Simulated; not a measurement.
# Quasiparticle gap of PtSe2/PtSe2 (1T bilayer), part 2 of 2

Aim: the quasiparticle gap of PtSe2/PtSe2 (1T bilayer), starting from PBE.

PBE, then G0W0 on it, plane waves, PAW. Known limits of the many-body steps: finite bands, screening cutoff and k mesh; no spin-orbit coupling in G0W0; no spin polarisation.

So far. Step 2 (Relaxation): The program's warnings for this run: band table not solved further. Step 3 (The PBE band structure): Over mesh and path the gap is 0.439 eV, from k = (0.067, 0.067, 0.000) to k = (0.250, 0.000, 0.000). The least direct gap found is 1.076 eV, at k = (0.200, 0.000, 0.000). On the 6×6×1 mesh alone the same run gives 0.859 eV, so that mesh misses an edge of PBE: 0.859 − 0.439 = +0.420 eV. The program's warnings for this run: xc potential rough in thin density.

In doubt: masses and optical values from hybrid runs of this build are listed as unsure (in some of the runs), which bears on the screening that GW takes from such a start.

**4. One-shot GW**

G0W0 replaces the xc potential by a self-energy built once from the orbitals of the start. Levels are corrected in the window of bands that the input names, at points of the mesh.

This step: G0W0 on PBE, plane waves, PAW; PAW set soft_1.

Contents of input.yaml:

```yaml
crystal:
  lattice:
    - [3.7216582853, 0.0, 0.0]
    - [-1.8608291427, 3.2230506193, 0.0]
    - [0.0, 0.0, 39.0]
  atoms:
    - { symbol: Pt, position: [0.0, 0.0, 0.4328692957] }
    - { symbol: Se, position: [0.3333333333, 0.6666666667, 0.4662805225] }
    - { symbol: Se, position: [0.6666666667, 0.3333333333, 0.3989890657] }
    - { symbol: Pt, position: [0.3333333333, 0.6666666667, 0.5671446757] }
    - { symbol: Se, position: [0.0, 0.0, 0.6010109343] }
    - { symbol: Se, position: [0.6666666667, 0.3333333333, 0.5335265406] }
  periodic: [true, true, false]
kpoints:
  mp_grid: { grid: [6, 6, 1] }
hamiltonian:
  xc: pbe
  pseudopotentials: { kind: paw, paw: { folder: soft_1 } }
scf:
  occupations: { method: fixed }
  convergence: { dr2_threshold: 1.0e-10 }
gw:
  n_empty_bands: 760
  ecut_chi: 80.0
  qp_bands: [v2, c2]
  qp_kpoints: band_edges
  screening: { model: contour_deformation }
```

The run is started by

```bash
> dft run input.yaml --threads 3 --pin off --max-ram 92160MiB --backend cuda --events-out ev --progress --plain --runs-dir out --devices 1 --max-vram 13GiB
```

Numbers of over 12 decimals in the logs are rounded to 6 here.

Output:

```text
GPUs: using 1 of 1 available (devices: 1).
[...]
GPU FFT provider: cuFFT
GPU libraries: cuBLAS 13.8.2, cuFFT 12.4.0, cuSOLVER 12.3.4
Crystal: 6 atoms, lattice volume = 467.809 Å³
Basis set: ecut = 420 eV, 9215 PW (Γ)
Bands: 60, of which v1, the nominal top of the filled ones, is band 50 counted from 1 (49 counted from 0)
Symmetry: 6 space group operations
[...]
k-points: 7 of 36 (time reversal used)
[...]
GPU buffer pool allocated for 168750 grid points (all kernels)
[...]
SCF iter   1: F=—  HF=-46929.621084 eV  |F-HF|=—  |Δ(HF+E_count)|=         —  Δρ=4.11e-2  dr2=8.69e0  ethr=3.10e-3  ⟨swp⟩=6.6  Hψ=1579  notcnv=0  defer=48
[...]
SCF iter  17: F=-46928.064135 eV  HF=-46928.064135 eV  |F-HF|=2.91e-10  |Δ(HF+E_count)|=  9.46e-11  Δρ=1.01e-7  dr2=5.73e-11  ethr=1.00e-12  ⟨swp⟩=22.3  Hψ=2593  notcnv=0
SCF 1 converged in 17 iterations: F = -46928.064135 eV  dr2 = 5.73e-11
[...]
the band table was solved once the SCF had ended and its energy, with any forces and stress, was formed, with the checks that follow a solve (2115 applications of the Hamiltonian). They found nothing against the state; the energy, forces and stress were not computed again (output.eigenvalues in the input reference)
[...]
G₀W₀ screening: q 1/7
[... further progress lines ...]
SCF converged after 17 iterations
Free energy (F): -46928.064135 eV
[...]
Internal energy: -46928.064135 eV  (E = F + TS)
E sigma→0 (E₀):  -46928.064135 eV
Fermi energy:    -5.162022 eV
[...]
--- Band table (eV; the first three rows and the last of 7) ---
  k-point 0: bands = [... 46 lower, -5.8949, -5.6516, -5.6516, -5.2796, -2.9348, -2.9348, -2.6361, -2.6361, ... 6 higher]
  k-point 1: bands = [... 46 lower, -5.9734, -5.8551, -5.6985, -5.1620, -4.0504, -3.7269, -3.2915, -2.8989, ... 6 higher]
  k-point 2: bands = [... 46 lower, -6.7249, -6.4755, -6.4535, -6.0530, -4.1711, -3.4054, -3.3976, -2.8893, ... 6 higher]
  k-point 6: bands = [... 46 lower, -6.9146, -6.7126, -6.5366, -6.5257, -4.3035, -3.9983, -3.8889, -3.3531, ... 6 higher]
  ° read free of the cell's end (the report's vacuum.weakly_bound_levels)
  °? not known for the slab's own: over its row's bound_up_to_ev there, or no deeper under its free states than its continued_xc_part_ev in size
--- G₀W₀: contour deformation, 7 samples at zero and on the imaginary axis and 1 off it, 36 q-points, 760 empty bands' worth ---
  eigenvalues of the whole cell's RPA ε∞ on this k-mesh (on a slab, of 1 + 4πα/V) = 1.2480, 6.2799, 6.2799; static W/v taken at q = 0 is 0.335062
  bands read: the sum over 810 bands ends inside a degenerate multiplet in 1 slot, whose members it reads at an even weight; the widest, k=0: bands 810 to 811 (counted from 1) at 1/2 each
  gw.qp_kpoints: band_edges: 6 of 7 stored k-points solved, in 1 pass; an edge of the gap read off the rows below is read off those points alone
    valence top: of the k-points left out ik 3 came nearest to being solved in a further pass, in band 50 (counted from 1, as in the quasiparticle table): it holds the edge there only if its correction is more favourable than any solved in that band by at least 1.750 eV; those differ by 0.081 eV
    conduction bottom: of the k-points left out ik 3 came nearest to being solved in a further pass, in band 51 (counted from 1, as in the quasiparticle table): it holds the edge there only if its correction is more favourable than any solved in that band by at least 0.815 eV; those differ by 0.068 eV
    ik  band        ε_KS         Σx   Σc(E_QP)       V_xc       Z   E_QP_lin       E_QP  E_QP is
     0    49     -5.6516   -17.6889     1.2831   -16.1426  0.7162    -5.9175    -5.9148  root
     0    50     -5.2796   -16.5277     0.8070   -15.4914  0.7188    -5.5107    -5.5090  root
     0    51     -2.9348   -17.0765    -2.8835   -20.3571  0.6914    -2.5280    -2.5377  root
     0    52     -2.9348   -17.0765    -2.8835   -20.3571  0.6914    -2.5280    -2.5377  root
     1    49     -5.6985   -19.4420     1.6764   -17.5061  0.7158    -5.9607    -5.9580  root
     1    50     -5.1620   -19.0858     1.1516   -17.7564  0.7197    -5.3407    -5.3398  root
     1    51     -4.0504   -16.4863    -2.4687   -19.2837  0.7224    -3.7177    -3.7217  root
     1    52     -3.7269   -16.0614    -2.6794   -19.0815  0.7166    -3.3804    -3.3863  root
     2    49     -6.4535   -21.1914     2.3770   -18.5374  0.7010    -6.7336    -6.7306  root
     2    50     -6.0530   -20.5227     2.1232   -18.1406  0.7031    -6.3149    -6.3119  root
     2    51     -4.1711   -17.0262    -2.5790   -19.9742  0.7186    -3.7970    -3.8022  root
     2    52     -3.4054   -16.1169    -3.0670   -19.5544  0.6936    -3.0307    -3.0351  root
     4    49     -5.8691   -19.2232     1.8201   -17.1191  0.7079    -6.1566    -6.1532  root
     4    50     -5.6027   -20.3890     1.7793   -18.3842  0.7139    -5.8301    -5.8282  root
     4    51     -4.1951   -15.9403    -2.6733   -18.9598  0.7205    -3.8443    -3.8489  root
     4    52     -4.0281   -16.3686    -2.7319   -19.4718  0.7180    -3.6511    -3.6567  root
     5    49     -6.4070   -22.2994     2.6663   -19.3590  0.6975    -6.6849    -6.6811  root
     5    50     -6.2532   -22.5106     2.6151   -19.6387  0.7003    -6.5132    -6.5101  root
     5    51     -4.1655   -16.2895    -2.7127   -19.3574  0.7181    -3.8053    -3.8102  root
     5    52     -3.8491   -16.1970    -2.9105   -19.4800  0.7108    -3.4696    -3.4767  root
     6    49     -6.5366   -24.5284     3.2009   -21.0776  0.6948    -6.7898    -6.7866  root
     6    50     -6.5257   -24.5993     3.2518   -21.0932  0.6905    -6.7830    -6.7799  root
     6    51     -4.3035   -16.6276    -2.7703   -19.7800  0.7182    -3.9158    -3.9214  root
     6    52     -3.9983   -15.9040    -3.0133   -19.2805  0.7118    -3.6292    -3.6352  root
```

Elapsed: 65 s, on 1 × NVIDIA H100 80GB HBM3 (shared by 6 runs) with 3 threads of AMD EPYC 7R13 (Zen 3), shared host; peak memory 2.8 GiB.

This step gave:

| Property | Result |
| --- | --- |
| bands summed | 810 |
| plane waves in the screening matrix | 771 |
| q-points in the mesh | 36 |
| G0W0 gap over the corrected points | 1.418 eV |
| k of the valence top | 0, 0.1667, 0 |
| k of the conduction bottom | 0.3333, 0.3333, 0 |
| starting gap on the mesh | 0.8585 eV |
| Z at the valence top | 0.7197 |
| Z at the conduction bottom | 0.7182 |
| least direct G0W0 gap over the corrected points | 1.618 eV |

Over 6 of 7 irreducible mesh points the G0W0 gap is 1.418 eV, from k = (0.000, 0.167, 0.000) to k = (0.333, 0.333, 0.000). The PBE gap of this run on the mesh is 0.859 eV. The two states that bound the G0W0 gap lie that far apart at the start, so the correction of the gap is 1.418 − 0.859 = +0.559 eV.

Labels follow the order of the start: v1 is the top filled band, c1 the lowest empty one; levels that stay degenerate share a row, the window can cut a multiplet, doubted levels are not marked in this list, bands outside the window were not corrected, and the list may be a part of the corrected levels. The levels before and after the correction (eV, zero at the valence-band top of each column):

```csv
,conduction bottom,valence top
Kohn-Sham,0.86,0.00
G0W0,1.42,0.00
```

```csv
,level,occupation,energy (eV)
Kohn-Sham,(0 0.167 0) v2,2,-0.536
Kohn-Sham,(0 0.167 0) v1,2,0.000
Kohn-Sham,(0 0.167 0) c1,0,1.112
Kohn-Sham,(0 0.167 0) c2,0,1.435
Kohn-Sham,(0.333 0.333 0) v2,2,-1.375
Kohn-Sham,(0.333 0.333 0) v1,2,-1.364
Kohn-Sham,(0.333 0.333 0) c1,0,0.859
Kohn-Sham,(0.333 0.333 0) c2,0,1.164
G0W0,(0 0.167 0) v2,2,-0.618
G0W0,(0 0.167 0) v1,2,0.000
G0W0,(0 0.167 0) c1,0,1.618
G0W0,(0 0.167 0) c2,0,1.953
G0W0,(0.333 0.333 0) v2,2,-1.447
G0W0,(0.333 0.333 0) v1,2,-1.440
G0W0,(0.333 0.333 0) c1,0,1.418
G0W0,(0.333 0.333 0) c2,0,1.705
```

The parts of the quasiparticle energy for the two states that bound the G0W0 gap, in eV on the run's own scale (QP = start + Σx + Σc − Vxc, with Σc at the quasiparticle energy):

```csv
edge,k,band,start,Σx,Σc,Vxc,Z,QP
valence top,"(0.000, 0.167, 0.000)",50,−5.162,−19.086,1.152,−17.756,0.720,−5.340
conduction bottom,"(0.333, 0.333, 0.000)",51,−4.303,−16.628,−2.770,−19.780,0.718,−3.921
```

**5. Spin-orbit coupling in PBE**

This run has two-component orbitals with spin-orbit coupling.

This step: DFT, PBE with spin-orbit coupling, plane waves, PAW; PAW set soft_1.

input.yaml: that of step 4 with these lines changed.

```diff
@@ -15,13 +15,27 @@
   mp_grid: { grid: [6, 6, 1] }
+  band_path:
+    path:
+      - [0.0, 0.0, 0.0]
+      - [0.5, 0.0, 0.0]
+      - [0.3333333333, 0.3333333333, 0.0]
+      - [0.0666666667, 0.0666666667, 0.0]
+      - [0.25, 0.0, 0.0]
+      - [0.2, 0.0, 0.0]
+    npoints: 1
 hamiltonian:
   xc: pbe
-  pseudopotentials: { kind: paw, paw: { folder: soft_1 } }
+  pseudopotentials: { kind: paw_fr, paw: { folder: soft_1 } }
 scf:
-  occupations: { method: fixed }
-  convergence: { dr2_threshold: 1.0e-10 }
-gw:
-  n_empty_bands: 760
-  ecut_chi: 80.0
-  qp_bands: [v2, c2]
-  qp_kpoints: band_edges
-  screening: { model: contour_deformation }
+  occupations: { method: fermi_dirac, width: 0.02 }
+  n_extra_bands: 12
+magnetization:
+  noncollinear: true
+  spin_orbit: true
+output:
+  eigenvalues: true
+  forces: true
+  stress: true
+  write_density: true
+  write_potential: true
+  elf: true
+  volumetric_format: npy
```

Output:

```text
[...]
GPUs: using 1 of 1 available (devices: 1).
[...]
non-collinear run that drives no moment, with spin-orbit: no starting moment large enough to seed its density (crystal.atoms[].spin), no starting occupations that ask for one, no magnetisation constraint and no magnetic field, so the semilocal B_xc is pinned to zero
[...]
GPU FFT provider: cuFFT
GPU libraries: cuBLAS 13.8.2, cuFFT 12.4.0, cuSOLVER 12.3.4
Crystal: 6 atoms, lattice volume = 467.809 Å³
Basis set: ecut = 420 eV, 9215 PW (Γ), exchange–correlation on 50×50×540 points (8 copies of the dense FFT grid, shifted against one another)
Bands: 112, of which v1, the nominal top of the filled ones, is band 100 counted from 1 (99 counted from 0)
Symmetry: 6 space group operations + 6 with time reversal
[...]
k-points: 7 of 36 (time reversal used)
Projection manifold: j_resolved (fully-relativistic pseudo-atomic orbitals)
[...]
GPU buffer pool allocated for 168750 grid points (all kernels)
[...]
SCF iter   1: F=—  HF=-46999.837751 eV  |F-HF|=—  |Δ(HF+E_count)|=         —  Δρ=4.28e-2  dr2=9.96e0  dr2_m=0.00e0 (ungated)  ethr=3.10e-3  |M|=0.00e0 ∫|m|=0.00e0 μB  |m|>n=0.0e0 m-floor=0.0e0 τ_xc=0.0e0  β_m=0.30  ⟨swp⟩=15.0  Hψ=5187  notcnv=0
[...]
spin=Noncollinear: Resta preconditioning applied to the charge; magnetization (m_x, m_y, m_z) channels mix plain (no charge-response kernel on spin).
[...]
Absolute magnetization: 0.0000 μB (∫|m|)
  site 0: m = (+0.0000, +0.0000, +0.0000) μB, |m| = 0.0000 μB  (R = 1.04 Å)
  site 1: m = (+0.0000, +0.0000, +0.0000) μB, |m| = 0.0000 μB  (R = 1.04 Å)
  site 2: m = (+0.0000, +0.0000, +0.0000) μB, |m| = 0.0000 μB  (R = 1.04 Å)
  site 3: m = (+0.0000, +0.0000, +0.0000) μB, |m| = 0.0000 μB  (R = 1.04 Å)
  site 4: m = (+0.0000, +0.0000, +0.0000) μB, |m| = 0.0000 μB  (R = 1.04 Å)
  site 5: m = (+0.0000, +0.0000, +0.0000) μB, |m| = 0.0000 μB  (R = 1.04 Å)
Free energy (F): -46998.033729 eV
[...]
Internal energy: -46998.033729 eV  (E = F + TS)
E sigma→0 (E₀):  -46998.033729 eV
Fermi energy:    -4.692085 eV
[...]
--- Forces (eV/Å), atoms counted from 1 ---
  atom   1  Pt     0.00000000     0.00000000    -0.10356649
  atom   2  Se     0.00000000    -0.00000000    -0.04308104
  atom   3  Se    -0.00000000     0.00000000    -0.12418661
  atom   4  Pt     0.00000000     0.00000000     0.10240774
  atom   5  Se    -0.00000000    -0.00000000     0.12436938
  atom   6  Se     0.00000000    -0.00000000     0.04407729
  max |Σ_I F_I| component: 2.03e-5 eV/Å
--- 2D stress c σ (N/m, compression-positive) ---
        3.125705       0.000000       0.000000
        0.000000       3.125705       0.000000
        0.000000       0.000000       0.000000
  P = ½ c Tr σ = 3.1257 N/m
--- Band table (eV; the first three rows and the last of 7) ---
  k-point 0: bands = [... 96 lower, -5.4465, -5.4465, -5.2135, -5.2135, -2.9611, -2.9611, -2.9124, -2.9124, ... 8 higher]
  k-point 1: bands = [... 96 lower, -5.6338, -5.6210, -5.1194, -5.1021, -4.0639, -4.0236, -3.7468, -3.7158, ... 8 higher]
  k-point 2: bands = [... 96 lower, -6.3299, -6.2939, -5.9603, -5.9462, -4.1520, -4.1426, -3.4359, -3.4120, ... 8 higher]
  k-point 6: bands = [... 96 lower, -6.6041, -6.4714, -6.4478, -6.4290, -4.3092, -4.2583, -4.0109, -3.9829, ... 8 higher]
[key lines of the parts left out:]
SCF converged after 13 iterations
Magnetization: |M| = 0.0000 μB,  M = (+0.0000, +0.0000, +0.0000) μB
```

Run time: 14 s. Hardware: 1 × NVIDIA H100 80GB HBM3 (shared by 6 runs) with 3 threads; peak memory 1.5 GiB; 23 s of CPU time.

Numbers from this step:

```yaml
gap: 0.3919 eV
valence_top_at: k = (0.067, 0.067, 0.000)
conduction_bottom_at: k = (0.250, 0.000, 0.000)
least_direct_gap: 0.9898 eV
cell_height: 39.00 Å
thickness_between_outer_atoms: 7.879 Å
ionisation_potential_top_face: 4.831 eV
electron_affinity_top_face: 4.439 eV
```

Over mesh and listed points the gap is 0.392 eV, from k = (0.067, 0.067, 0.000) to k = (0.250, 0.000, 0.000). The least direct gap found is 0.990 eV, at k = (0.200, 0.000, 0.000). On the 6×6×1 mesh alone the same run gives 0.793 eV, so that mesh misses an edge of PBE+SOC: 0.793 − 0.392 = +0.401 eV. PBE+SOC against PBE: 0.392 − 0.439 = −0.047 eV, with the same mesh, set of files (read in its fully relativistic form for the spin-orbit run) and cutoff, and both edges at the same k points. The spin-orbit run sees mesh and listed points alone, so its gap is an upper bound: the coupling can move an edge off these points, the more so as this crystal has no centre of inversion, and the change over the zone, its sign included where it is small, is not known. The program's warnings for this run: xc potential rough in thin density.

**6. Side by side**

Each gap is the least one over the points named; times are wall times on shared hosts, not benchmarks. A G0W0 time includes the run's own self-consistent start. Runs with listed points see these and the mesh alone, so an edge that moves elsewhere is missed. Rows marked * are further runs, not shown as steps, whose inputs differ from the G0W0 step on the same start in the columns given; solver thresholds can differ too.

```csv
level,mesh,"files, cutoff","bands summed, screening",points,gap (eV),valence top,conduction bottom,least direct gap (eV),time
PBE,6×6×1,"soft_1 PAW, 420 eV",-,mesh and path,0.439,"(0.067, 0.067, 0.000)","(0.250, 0.000, 0.000)",1.076,12 s
PBE+SOC,6×6×1,"soft_1 PAW, 420 eV",-,mesh and listed points,0.392,"(0.067, 0.067, 0.000)","(0.250, 0.000, 0.000)",0.990,14 s
G0W0@PBE*,6×6×1,"soft_1 PAW, 420 eV","360, 44 eV",6 of 7 irreducible mesh points,1.356,"(0.000, 0.167, 0.000)","(0.333, 0.333, 0.000)",1.566,55 s
G0W0@PBE,6×6×1,"soft_1 PAW, 420 eV","810, 80 eV",6 of 7 irreducible mesh points,1.418,"(0.000, 0.167, 0.000)","(0.333, 0.333, 0.000)",1.618,65 s
```

**7. What came out**

```yaml
pbe_gap_over_mesh_and_path: 0.439 eV, from k = (0.067, 0.067, 0.000) to k = (0.250, 0.000, 0.000)
g0w0_pbe_gap_over_6_of_7_irreducible_mesh_points: 1.418 eV, from k = (0.000, 0.167, 0.000) to k = (0.333, 0.333, 0.000)
pbe_soc_gap_over_mesh_and_listed_points: 0.392 eV
gw_settings: 6×6×1 mesh, 760 empty bands, screening to 80 eV, PAW set soft_1 files
known_limits: finite bands, screening cutoff and k mesh; no spin-orbit coupling in G0W0; no spin polarisation
```

**Reading.** Over 6 of 7 irreducible mesh points the G0W0 gap is 1.418 eV, from k = (0.000, 0.167, 0.000) to k = (0.333, 0.333, 0.000). The PBE gap of this run on the mesh is 0.859 eV. The two states that bound the G0W0 gap lie that far apart at the start, so the correction of the gap is 1.418 − 0.859 = +0.559 eV. The valence state moves by −5.340 − (−5.162) = −0.178 eV and the conduction state by −3.921 − (−4.303) = +0.382 eV, on the run's own scale; with 360 bands the edge states move by +0.130 and +0.627 eV, so the split between the edges depends on the bands and cutoff. Over mesh and path, PBE puts the valence top at k = (0.067, 0.067, 0.000) and conduction bottom at k = (0.250, 0.000, 0.000), where no G0W0 correction was computed. The G0W0 gap over the whole zone is therefore not known from this run; at its settings it can only be equal to or under the 1.418 eV found, and no correction is carried over from another point. For the start itself the gap is 0.439 eV over mesh and path and 0.859 eV on the mesh of the G0W0 run. From 360 bands and 44 eV to 810 bands and 80 eV the gap moves by 1.418 − 1.356 = +0.062 eV; bands and screening cutoff rise together, so their parts are not told apart. Two runs can't test a law of convergence, so the limit is not known. G0W0 on other starts in this series, not shown as steps and not all at these settings: 1.710 eV on HSE06 (6×6×1, soft_1 PAW, 403 bands, 48 eV). PBE+SOC against PBE: 0.392 − 0.439 = −0.047 eV, with the same mesh, set of files (read in its fully relativistic form for the spin-orbit run) and cutoff, and both edges at the same k points. The spin-orbit run sees mesh and listed points alone, so its gap is an upper bound: the coupling can move an edge off these points, the more so as this crystal has no centre of inversion, and the change over the zone, its sign included where it is small, is not known. What spin-orbit coupling does to the G0W0 levels was not computed, so no sum with the G0W0 gap is formed. The G0W0 runs are scalar-relativistic. The runs have no spin polarisation, and the cell holds Pt; whether a magnetic state lies lower is not shown here. Where d states form a band edge, one-shot GW is known to depend on its start; the orbital character of the edges was not analysed here. No pair of G0W0 runs that differ in the mesh alone is shown (6×6×1 is a supercell whose nearest images lie 22 Å apart), so the error from the mesh is not known here. G0W0 is shown with one set of atomic data (soft_1 PAW), so the error from the files is not known here.

[Paths, hosts, dates, memory and timing lines, banners, echoed tables and standing remarks are left out of the program output.]

[Logs are printed without paths, hosts, clocks, repeated set-up lines and the standing remarks that a program may print on its own settings, such as how far it seeks lower states.]

[Runs of the session that timed out or met a known fault of the program may be left out.]

[Cells called generated may have been cut or substituted from an entry of the Crystallography Open Database or the Materials Project.]

[Hosts, paths, dates, database ids (printed as entryN), source tags and the programs' standing remarks are cut or masked in the printed files.]
